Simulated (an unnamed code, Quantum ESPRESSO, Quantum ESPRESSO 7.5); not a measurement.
# 1T-CrSSe, 1 layer: simulated STM images

Aim: filled- and empty-state images of 1T-CrSSe, 1 layer in the Tersoff-Hamann picture.

Main program and level: Quantum ESPRESSO 7.5; plane-wave DFT, LDA, GBRV ultrasoft pseudopotentials (geometry and cross-check by the unnamed code with PAW datasets; geometry under PBE).

## 1. Starting point

The cell holds 3 atoms: 1 Se, 1 Cr and 1 S. Its edges and angles: a = 3.125 Å, b = 3.125 Å, c = 19.148 Å, α = 90.0°, β = 90.0°, γ = 120.0°. It derives from CrSSe. Vacuum lies along c.

This sheet is a model structure: its symmetry is held, and its stability is not tested here.

## 2. Relaxation with the unnamed code

The geometry comes first, from a plane-wave PAW code, so that the later runs on this slab share one structure.

input.yaml reads:

```yaml
crystal:
  lattice:
    - [3.125, 0.0, 0.0]
    - [-1.5625, 2.7063293868, 0.0]
    - [0.0, 0.0, 19.1484613491]
  atoms:
    - { symbol: Se, position: [0.6666666667, 0.3333333333, 0.4177881373] }
    - { symbol: Cr, position: [0.0, 0.0, 0.5059613665], spin: 3.0 }
    - { symbol: S, position: [0.3333333333, 0.6666666667, 0.5822118627] }
magnetization:
  spin_polarized: true
kpoints:
  mp_grid: { grid: [12, 12, 1] }
hamiltonian:
  xc: pbe
scf:
  occupations: { method: fermi_dirac, width: 0.05 }
  convergence: { dr2_threshold: 1.0e-08 }
relax:
  f_tol: 0.02
output:
  write_potential: true
  write_density: true
  volumetric_format: npy
```

On the command line:

```bash
> dft run input.yaml --threads 4 --pin off --max-ram 8192MiB --backend cpu --events-out ev --progress --plain --runs-dir out
```

Numbers of over 12 decimals in the logs are rounded to 6 here.

The program printed:

```text
Engine: dft, aarch64-unknown-linux-gnu
Pseudopotentials: kind: paw
Pseudopotential: Se, paw, valence charge 16, recommended cutoff 420 eV (normal), Se.paw
Pseudopotential: Cr, paw, valence charge 14, recommended cutoff 420 eV (normal), Cr.paw
Pseudopotential: S, paw, valence charge 6, recommended cutoff 420 eV (normal), S.paw
Functional definition: PBE
  parameter kappa = 0.804
  parameter beta = 0.066725
  exchange = pbe_x(kappa = kappa, mu = beta*pi^2/3)
  correlation = pbe_c(beta = beta)
Crystal: 3 atoms, lattice volume = 161.944 Å³
Basis set: ecut = 420 eV, 3123 PW (Γ), exchange–correlation on 48×48×256 points (8 copies of the dense FFT grid, shifted against one another)
Bands: 24, of which v1, the nominal top of the filled ones, is band 18 counted from 1 (17 counted from 0)
Symmetry: 6 space group operations
Space group: P3m1 (ITA 156), of the structure as read, at distance tolerance 5.5e-5 Å
Magnetic group: BNS 156.49 (UNI 1279), of the structure as read, at distance tolerance 5.5e-5 Å
k-points: 19 of 144 (time reversal used)
Non-local potential: Se, projectors of the file, l = 0: 2, l = 1: 2, l = 2: 3, l = 3: 1
Non-local potential: Cr, projectors of the file, l = 0: 3, l = 1: 2, l = 2: 3, l = 3: 1
Non-local potential: S, projectors of the file, l = 0: 2, l = 1: 2, l = 2: 2
PAW form: soft (Blöchl's): semilocal exchange-correlation on the pseudo side does not see the compensation charge
PAW one-centre angular grid: Se, 590 points (default); XC on 64 Gauss nodes
PAW one-centre angular grid: Cr, 590 points (default); XC on 64 Gauss nodes
PAW one-centre angular grid: S, 110 points (default); XC on 64 Gauss nodes
Initial density: superposition of atomic densities (neutral atoms: chi_scale 0, normalization atom)
Starting moments: Σ|m| = 3 μB on 1 of 3 sites
Initial wavefunctions: pseudopotential atomic-orbital guess
Functional: x = pbe(κ = 0.804, μ = 0.219515), c = pbe(β = 0.066725)
SCF iter   1: F=—  HF=-9751.513548 eV  |F-HF|=—  |Δ(HF+E_count)|=         —  Δρ=4.45e-2 (↑4.45e-2 ↓2.33e-2)  dr2=7.58e0  dr2_m=3.43e-1  M=2.014 μB ∫|m|=2.491 μB  β_m=0.30  ethr=3.10e-3  ⟨swp⟩=10.2  Hψ=5354  notcnv=0
Mixer restart at iter 1: flushing history
preconditioner: auto → LDOS  [metal: Δε(μ)=0.071 eV  Ē_g=9.305 eV  σ=0.050 eV  W_gap=0.33  n_scr=12 (ndim 8)  ℏωp=12.4 eV  f_vac=0.644  D(μ)=2.80/eV (n_scr^D=10)]
spin=Collinear: LDOS preconditioning applied to the charge; magnetization (m = ρ↑ − ρ↓) channel mixes plain (no charge-response kernel on spin).
SCF iter   2: F=—  HF=-9750.404897 eV  |F-HF|=—  |Δ(HF+E_count)|=    1.11e0  Δρ=2.36e-2 (↑2.36e-2 ↓1.55e-2)  dr2=2.83e0  dr2_m=1.02e-1  M=2.063 μB ∫|m|=2.552 μB  β_m=0.47  ethr=3.10e-3  ⟨swp⟩=2.5  Hψ=1871  notcnv=0  defer=36
SCF iter   3: F=—  HF=-9750.081837 eV  |F-HF|=—  |Δ(HF+E_count)|=   3.23e-1  Δρ=4.70e-3 (↑3.30e-3 ↓4.70e-3)  dr2=8.01e-2  dr2_m=9.45e-3  M=2.082 μB ∫|m|=2.575 μB  β_m=0.54  ethr=3.10e-3  ⟨swp⟩=2.7  Hψ=1540  notcnv=0  defer=36
SCF iter   4: F=—  HF=-9750.107433 eV  |F-HF|=—  |Δ(HF+E_count)|=         —  Δρ=2.40e-3 (↑2.40e-3 ↓2.25e-3)  dr2=2.70e-3  dr2_m=6.67e-3  M=1.989 μB ∫|m|=2.459 μB  β_m=0.54  ethr=2.23e-4  ⟨swp⟩=2.8  Hψ=1689  notcnv=0  defer=36
SCF iter   5: F=—  HF=-9750.110772 eV  |F-HF|=—  |Δ(HF+E_count)|=   3.34e-3  Δρ=1.00e-3 (↑8.69e-4 ↓1.00e-3)  dr2=3.25e-4  dr2_m=1.06e-3  M=1.995 μB ∫|m|=2.458 μB  β_m=0.74  ethr=7.51e-6  ⟨swp⟩=2.3  Hψ=1598  notcnv=0  defer=36
SCF iter   6: F=—  HF=-9750.112130 eV  |F-HF|=—  |Δ(HF+E_count)|=   1.36e-3  Δρ=1.84e-4 (↑9.75e-5 ↓1.84e-4)  dr2=3.66e-5  dr2_m=2.60e-5  M=1.995 μB ∫|m|=2.450 μB  β_m=0.74  ethr=9.02e-7  ⟨swp⟩=2.8  Hψ=1797  notcnv=0  defer=36
SCF iter   7: F=—  HF=-9750.112153 eV  |F-HF|=—  |Δ(HF+E_count)|=   2.27e-5  Δρ=1.27e-4 (↑1.08e-4 ↓1.27e-4)  dr2=4.92e-6  dr2_m=2.02e-5  M=1.991 μB ∫|m|=2.443 μB  β_m=0.86  ethr=1.02e-7  ⟨swp⟩=2.0  Hψ=1280  notcnv=0  defer=36
SCF iter   8: F=—  HF=-9750.112157 eV  |F-HF|=—  |Δ(HF+E_count)|=   4.47e-6  Δρ=8.22e-5 (↑8.22e-5 ↓7.64e-5)  dr2=3.18e-6  dr2_m=9.03e-6  M=1.989 μB ∫|m|=2.440 μB  β_m=0.93  ethr=1.37e-8  ⟨swp⟩=2.6  Hψ=1577  notcnv=0  defer=36
SCF iter   9: F=—  HF=-9750.112157 eV  |F-HF|=—  |Δ(HF+E_count)|=   4.07e-7  Δρ=1.80e-5 (↑1.80e-5 ↓1.03e-5)  dr2=9.71e-7  dr2_m=2.08e-7  M=1.988 μB ∫|m|=2.437 μB  β_m=0.87  ethr=8.83e-9  ⟨swp⟩=2.4  Hψ=1715  notcnv=0  defer=36
SCF iter  10: F=—  HF=-9750.112158 eV  |F-HF|=—  |Δ(HF+E_count)|=   1.29e-7  Δρ=9.22e-6 (↑5.46e-6 ↓9.22e-6)  dr2=9.31e-8  dr2_m=7.45e-8  M=1.988 μB ∫|m|=2.438 μB  β_m=0.86  ethr=2.70e-9  ⟨swp⟩=2.0  Hψ=1203  notcnv=0  defer=36
SCF iter  11: F=—  HF=-9750.112158 eV  |F-HF|=—  |Δ(HF+E_count)|=   4.69e-8  Δρ=3.70e-6 (↑3.39e-6 ↓3.70e-6)  dr2=7.96e-9  dr2_m=1.78e-8  M=1.988 μB ∫|m|=2.437 μB  β_m=0.73  ethr=2.58e-10  ⟨swp⟩=2.4  Hψ=1684  notcnv=0  defer=36
SCF iter  12: F=—  HF=-9750.112158 eV  |F-HF|=—  |Δ(HF+E_count)|=   2.42e-9  Δρ=1.23e-6 (↑1.23e-6 ↓4.84e-7)  dr2=1.88e-9  dr2_m=8.81e-10  M=1.987 μB ∫|m|=2.437 μB  β_m=0.66  ethr=2.21e-11  ⟨swp⟩=2.4  Hψ=1655  notcnv=0  defer=36
SCF iter  13: F=-9750.112158 eV  HF=-9750.112158 eV  |F-HF|=1.63e-9  |Δ(HF+E_count)|=  7.82e-11  Δρ=1.62e-7 (↑1.21e-7 ↓1.62e-7)  dr2=1.38e-10  dr2_m=9.96e-12  M=1.987 μB ∫|m|=2.437 μB  ethr=5.23e-12  ⟨swp⟩=5.4  Hψ=5220  notcnv=0
SCF 1 converged in 13 iterations: F = -9750.112158 eV  dr2 = 1.38e-10
  greatest PAW one-centre occupation: 1.000 electrons in one spin orbital (limit 2), on the Cr atom at site 1 (counted from 0), in its partial waves of l = 0
relax step   1: F+E_penalty+E_count = -9750.11215762 eV  Δ(F+E_penalty+E_count) = +0.000e0 eV  max|allowed force component| = 7.781e-1 eV/Å  Δτ_max = 0.0000 Å  (13 SCF iters, accepted)
Initial density: handed on by an earlier stage of this run
Starting moments: Σ|m| = 3 μB on 1 of 3 sites; this step starts from the density that it was given
Initial wavefunctions: those handed on with the density
iter 1 solved again at ethr=9.73e-6 eV; its pass at ethr=3.10e-3 eV (dr2=3.50e-3 eV) is discarded
SCF iter   1: F=—  HF=-9750.129190 eV  |F-HF|=—  |Δ(HF+E_count)|=         —  Δρ=1.65e-3 (↑1.65e-3 ↓9.24e-4)  dr2=3.47e-3  dr2_m=2.19e-3  M=1.992 μB ∫|m|=2.425 μB  β_m=0.65  ethr=9.73e-6  ⟨swp⟩=2.1  Hψ=3228  notcnv=0  defer=34
preconditioner: auto → LDOS  [metal: Δε(μ)=0.025 eV  Ē_g=8.578 eV  σ=0.050 eV  W_gap=0.12  n_scr=8 (ndim 8)  ℏωp=12.4 eV  f_vac=0.656  D(μ)=3.74/eV (n_scr^D=12)]
spin=Collinear: LDOS preconditioning applied to the charge; magnetization (m = ρ↑ − ρ↓) channel mixes plain (no charge-response kernel on spin).
SCF iter   2: F=—  HF=-9750.132207 eV  |F-HF|=—  |Δ(HF+E_count)|=   3.02e-3  Δρ=5.08e-4 (↑4.99e-4 ↓5.08e-4)  dr2=4.64e-4  dr2_m=3.27e-4  M=1.998 μB ∫|m|=2.431 μB  β_m=0.54  ethr=9.63e-6  ⟨swp⟩=2.0  Hψ=1313  notcnv=0  defer=34
SCF iter   3: F=—  HF=-9750.132654 eV  |F-HF|=—  |Δ(HF+E_count)|=   4.46e-4  Δρ=2.33e-4 (↑1.81e-4 ↓2.33e-4)  dr2=8.36e-5  dr2_m=5.44e-5  M=2.001 μB ∫|m|=2.434 μB  β_m=0.64  ethr=1.29e-6  ⟨swp⟩=2.2  Hψ=1281  notcnv=0  defer=34
SCF iter   4: F=—  HF=-9750.132728 eV  |F-HF|=—  |Δ(HF+E_count)|=   7.44e-5  Δρ=1.37e-4 (↑1.37e-4 ↓1.13e-4)  dr2=1.53e-5  dr2_m=2.22e-5  M=2.005 μB ∫|m|=2.438 μB  β_m=0.81  ethr=2.32e-7  ⟨swp⟩=2.1  Hψ=1576  notcnv=0  defer=34
SCF iter   5: F=—  HF=-9750.132732 eV  |F-HF|=—  |Δ(HF+E_count)|=   3.61e-6  Δρ=2.69e-5 (↑2.53e-5 ↓2.69e-5)  dr2=3.84e-6  dr2_m=7.11e-8  M=2.006 μB ∫|m|=2.439 μB  β_m=0.77  ethr=4.25e-8  ⟨swp⟩=2.1  Hψ=1692  notcnv=0  defer=34
SCF iter   6: F=—  HF=-9750.132731 eV  |F-HF|=—  |Δ(HF+E_count)|=   3.70e-7  Δρ=3.59e-5 (↑3.59e-5 ↓1.68e-5)  dr2=5.85e-7  dr2_m=9.95e-7  M=2.007 μB ∫|m|=2.441 μB  β_m=0.76  ethr=1.07e-8  ⟨swp⟩=2.6  Hψ=1651  notcnv=0  defer=34
SCF iter   7: F=—  HF=-9750.132731 eV  |F-HF|=—  |Δ(HF+E_count)|=   4.82e-7  Δρ=8.88e-6 (↑8.88e-6 ↓3.88e-6)  dr2=5.22e-8  dr2_m=5.41e-8  M=2.007 μB ∫|m|=2.441 μB  β_m=0.82  ethr=1.63e-9  ⟨swp⟩=2.6  Hψ=1577  notcnv=0  defer=34
SCF iter   8: F=—  HF=-9750.132731 eV  |F-HF|=—  |Δ(HF+E_count)|=   7.32e-8  Δρ=3.16e-6 (↑3.16e-6 ↓1.37e-6)  dr2=1.02e-8  dr2_m=6.55e-9  M=2.007 μB ∫|m|=2.441 μB  β_m=0.78  ethr=1.45e-10  ⟨swp⟩=2.2  Hψ=1471  notcnv=0  defer=34
SCF iter   9: F=—  HF=-9750.132731 eV  |F-HF|=—  |Δ(HF+E_count)|=   3.61e-9  Δρ=2.50e-7 (↑2.50e-7 ↓1.99e-7)  dr2=2.77e-10  dr2_m=3.73e-11  M=2.007 μB ∫|m|=2.441 μB  β_m=0.81  ethr=2.84e-11  ⟨swp⟩=2.1  Hψ=1409  notcnv=0  defer=34
SCF iter  10: F=-9750.132731 eV  HF=-9750.132731 eV  |F-HF|=3.20e-10  |Δ(HF+E_count)|=   1.28e-9  Δρ=3.51e-7 (↑3.51e-7 ↓1.47e-7)  dr2=4.89e-10  dr2_m=2.00e-11  M=2.007 μB ∫|m|=2.441 μB  ethr=1.00e-12  ⟨swp⟩=5.7  Hψ=4967  notcnv=0
SCF 2 converged in 10 iterations: F = -9750.132731 eV  dr2 = 4.89e-10
relax step   2: F+E_penalty+E_count = -9750.13273080 eV  Δ(F+E_penalty+E_count) = -2.057e-2 eV  max|allowed force component| = 4.300e-1 eV/Å  Δτ_max = 0.0227 Å  (10 SCF iters, accepted)
SCF iter   1: F=—  HF=-9750.135537 eV  |F-HF|=—  |Δ(HF+E_count)|=         —  Δρ=2.72e-3 (↑2.72e-3 ↓1.87e-3)  dr2=5.61e-3  dr2_m=7.30e-3  M=2.088 μB ∫|m|=2.495 μB  β_m=0.65  ethr=1.09e-4  ⟨swp⟩=4.1  Hψ=2392  notcnv=0  defer=35
preconditioner: auto → LDOS  [metal: Δε(μ)=0.029 eV  Ē_g=8.596 eV  σ=0.050 eV  W_gap=0.14  n_scr=8 (ndim 8)  ℏωp=12.4 eV  f_vac=0.655  D(μ)=3.56/eV (n_scr^D=12)]
spin=Collinear: LDOS preconditioning applied to the charge; magnetization (m = ρ↑ − ρ↓) channel mixes plain (no charge-response kernel on spin).
SCF iter   2: F=—  HF=-9750.139662 eV  |F-HF|=—  |Δ(HF+E_count)|=   4.12e-3  Δρ=1.02e-3 (↑9.32e-4 ↓1.02e-3)  dr2=5.12e-4  dr2_m=1.33e-3  M=2.096 μB ∫|m|=2.504 μB  β_m=0.63  ethr=1.56e-5  ⟨swp⟩=2.1  Hψ=1785  notcnv=0  defer=38
SCF iter   3: F=—  HF=-9750.140417 eV  |F-HF|=—  |Δ(HF+E_count)|=   7.55e-4  Δρ=5.04e-4 (↑5.04e-4 ↓4.15e-4)  dr2=5.92e-5  dr2_m=3.08e-4  M=2.110 μB ∫|m|=2.520 μB  β_m=0.77  ethr=1.42e-6  ⟨swp⟩=2.0  Hψ=1644  notcnv=0  defer=38
SCF iter   4: F=—  HF=-9750.140404 eV  |F-HF|=—  |Δ(HF+E_count)|=   1.35e-5  Δρ=1.06e-4 (↑8.94e-5 ↓1.06e-4)  dr2=5.42e-6  dr2_m=1.29e-5  M=2.116 μB ∫|m|=2.527 μB  β_m=0.86  ethr=1.64e-7  ⟨swp⟩=2.1  Hψ=1655  notcnv=0  defer=38
SCF iter   5: F=—  HF=-9750.140415 eV  |F-HF|=—  |Δ(HF+E_count)|=   1.11e-5  Δρ=1.05e-4 (↑1.05e-4 ↓5.24e-5)  dr2=9.29e-6  dr2_m=8.38e-6  M=2.118 μB ∫|m|=2.530 μB  β_m=0.86  ethr=1.51e-8  ⟨swp⟩=3.0  Hψ=1835  notcnv=0  defer=36
SCF iter   6: F=—  HF=-9750.140411 eV  |F-HF|=—  |Δ(HF+E_count)|=   3.99e-6  Δρ=6.15e-6 (↑5.39e-6 ↓6.15e-6)  dr2=3.09e-7  dr2_m=1.33e-8  M=2.118 μB ∫|m|=2.530 μB  β_m=0.80  ethr=1.51e-8  ⟨swp⟩=2.0  Hψ=1608  notcnv=0  defer=36
SCF iter   7: F=—  HF=-9750.140411 eV  |F-HF|=—  |Δ(HF+E_count)|=   2.49e-8  Δρ=5.40e-6 (↑5.40e-6 ↓2.71e-6)  dr2=4.07e-8  dr2_m=1.89e-8  M=2.118 μB ∫|m|=2.530 μB  β_m=0.70  ethr=8.59e-10  ⟨swp⟩=2.4  Hψ=1602  notcnv=0  defer=36
SCF iter   8: F=—  HF=-9750.140411 eV  |F-HF|=—  |Δ(HF+E_count)|=   6.90e-9  Δρ=6.03e-7 (↑6.03e-7 ↓5.91e-7)  dr2=4.57e-10  dr2_m=3.94e-10  M=2.118 μB ∫|m|=2.530 μB  β_m=0.77  ethr=1.13e-10  ⟨swp⟩=3.4  Hψ=1942  notcnv=0  defer=36
SCF iter   9: F=-9750.140411 eV  HF=-9750.140411 eV  |F-HF|=5.51e-10  |Δ(HF+E_count)|=   6.53e-9  Δρ=2.12e-7 (↑1.64e-7 ↓2.12e-7)  dr2=1.10e-10  dr2_m=3.96e-11  M=2.118 μB ∫|m|=2.530 μB  ethr=1.27e-12  ⟨swp⟩=5.6  Hψ=4971  notcnv=0
SCF 3 converged in 9 iterations: F = -9750.140411 eV  dr2 = 1.10e-10
relax step   3: F+E_penalty+E_count = -9750.14041074 eV  Δ(F+E_penalty+E_count) = -7.680e-3 eV  max|allowed force component| = 1.946e-2 eV/Å  Δτ_max = 0.0251 Å  (9 SCF iters, accepted)
NSCF: frozen V_eff on 19 k-points
the band table was solved once a step of the walk had ended and its energy, with any forces and stress, was formed, with the checks that follow a solve (5801 applications of the Hamiltonian). They found nothing against the state; the energy, forces and stress were not computed again (output.eigenvalues in the input reference)
WARN: The output density's exchange-correlation potential varies sharply where the density is thin. Do not read a vacuum level from v_tot or v_xc, or from such a field of the output density. On a cell that repeats whose density bears no net charge and no dipole along the vacuum's axis use v_es (v_loc + v_h of the components); under efield.dipole_correction with no amplitude use v_es + v_field, which holds any externa [...]
SCF converged after 9 iterations
Magnetization: 2.1181 μB (19.0590 up, 16.9410 down)
Absolute magnetization: 2.5251 μB (∫|ρ↑−ρ↓|, with the PAW one-centre terms)
Spin contamination: 0.1353 ħ² per cell (⟨S²⟩ above its minimum at these occupations)
Per-site moments (μB) at R_I (Å): [(-0.083363, 1.033179), (1.980219, 0.937751), (-0.055164, 0.937751)]
Free energy (F): -9750.140411 eV
Harris-Foulkes:  -9750.140411 eV  (|F-HF|=5.51e-10)
Internal energy: -9750.112635 eV  (E = F + TS)
E sigma→0 (E₀):  -9750.126523 eV
Entropy (-TS):   -0.027775 eV (-9.258 meV/atom)
Fermi energy:    0.031265 eV
--- Per-component energies (eV) ---
  E_band       = -972.365660
  E_kinetic    = 569.937392
  E_local      = -30244.442904  (includes V_loc(G=0)·N_el)
  E_nonlocal   = -485.429422
  E_hartree    = 14789.870624
  E_xc         = -341.392780
  E_vxc        = -364.287146  (∫ρ·V_xc dr)
  E_paw        = -3708.459370  (= ΣΔE_a)
  E_vpaw       = -27.885632  (= ΣTr[D̂ρ^β])
  E_aug_tail   = -0.000218  (compensation charges beyond the density's cutoff)
  E_ewald      = 9669.804042
  E_smearing   = -0.027775  (= −TS)
  E_closure    = -0.000000  (closes the sum)
  Σ components = -9750.140411   (vs F -9750.140411, Δ=0.00e0)
--- Forces (eV/Å), atoms counted from 1 ---
  atom   1  Se     0.00000000    -0.00000000     0.00752035
  atom   2  Cr    -0.00000000     0.00000000    -0.01945140
  atom   3  S      0.00000000     0.00000000     0.01194634
  max |Σ_I F_I| component: 1.53e-5 eV/Å
--- Band table (eV; the first three rows and the last of 38) ---
  k-point 0 ↑: bands = [... 14 lower, -2.8035, -1.2301, -1.2301, -0.9530, 1.4199, 1.4199, 3.2812, 3.2812, ... 2 higher]
  k-point 1 ↑: bands = [... 14 lower, -2.4399, -1.3629, -1.3083, -0.9750, 1.0229, 1.3867, 2.7339, 3.1557, ... 2 higher]
  k-point 2 ↑: bands = [... 14 lower, -2.3737, -1.8700, -1.4524, -1.0332, 0.3468, 1.2211, 1.9285, 2.9209, ... 2 higher]
  k-point 18 ↓: bands = [... 14 lower, -3.7915, -2.7519, -2.6971, 1.4728, 1.8065, 1.9055, 2.9874, 3.0376, ... 2 higher]
--- Relaxed structure (3 steps of the walk, 3 accepted, 0 SCFs on fresh bases) ---
  F+E_penalty+E_count = -9750.14041074 eV   max|allowed force component| = 1.946e-2 eV/Å
  atoms:
    - { symbol: Se, position: [0.666667, 0.333333, 0.417426] }
    - { symbol: Cr, position: [0, 0, 0.508154] }
    - { symbol: S, position: [0.333333, 0.666667, 0.580382] }
```

Wall time 12 s (4 threads of Arm Neoverse V1, shared host); peak memory 0.54 GiB; 48 s of CPU time.

Step by step:

| step | energy less that of the first step (eV) | largest force component (eV/Å) |
| --- | --- | --- |
| 1 | 0.0000 | 0.7781 |
| 2 | -0.0206 | 0.4300 |
| 3 | -0.0283 | 0.0195 |

Forces are held to the 6 operations that the run works with; a distortion that breaks them can't arise in this run.

The atoms that moved most (Å):

| atom | dx | dy | dz | length |
| --- | --- | --- | --- | --- |
| Cr2 | 0.000 | 0.000 | 0.042 | 0.042 |
| S3 | 0.000 | 0.000 | -0.035 | 0.035 |
| Se1 | 0.000 | 0.000 | -0.007 | 0.007 |

The relaxed structure:

```
Se Cr S
1.0
     3.12500    0.00000    0.00000
    -1.56250    2.70633    0.00000
     0.00000    0.00000   19.14846
Se Cr S
1 1 1
Direct
  0.66667 0.33333 0.41743
  0.00000 0.00000 0.50815
  0.33333 0.66667 0.58038
```

The relaxation lowers the energy by 9 meV an atom.

Read from the output:

* free energy: -9750.1404 eV
* energy at zero smearing: -9750.1265 eV
* smearing term TS: 0.02778 eV
* Fermi energy: 0.03127 eV
* magnetization: 2.118 μB
* absolute magnetization: 2.525 μB
* site moments: -0.08336, 1.980, -0.05516 μB
* symmetry operations: 6

(Part 1 of 4 ends here.)

[Logs are printed without paths, hosts, clocks, repeated set-up lines and the standing remarks that a program may print on its own settings, such as how far it seeks lower states.]

[Hosts, paths, dates, database ids (printed as entryN), source tags and the programs' standing remarks are cut or masked in the printed files.]

[Maps of the electrostatic potential energy from the unnamed code leave out the sawtooth potential of an applied field or a dipole correction, so their vacuum need not be flat; planar profiles and work functions include it.]
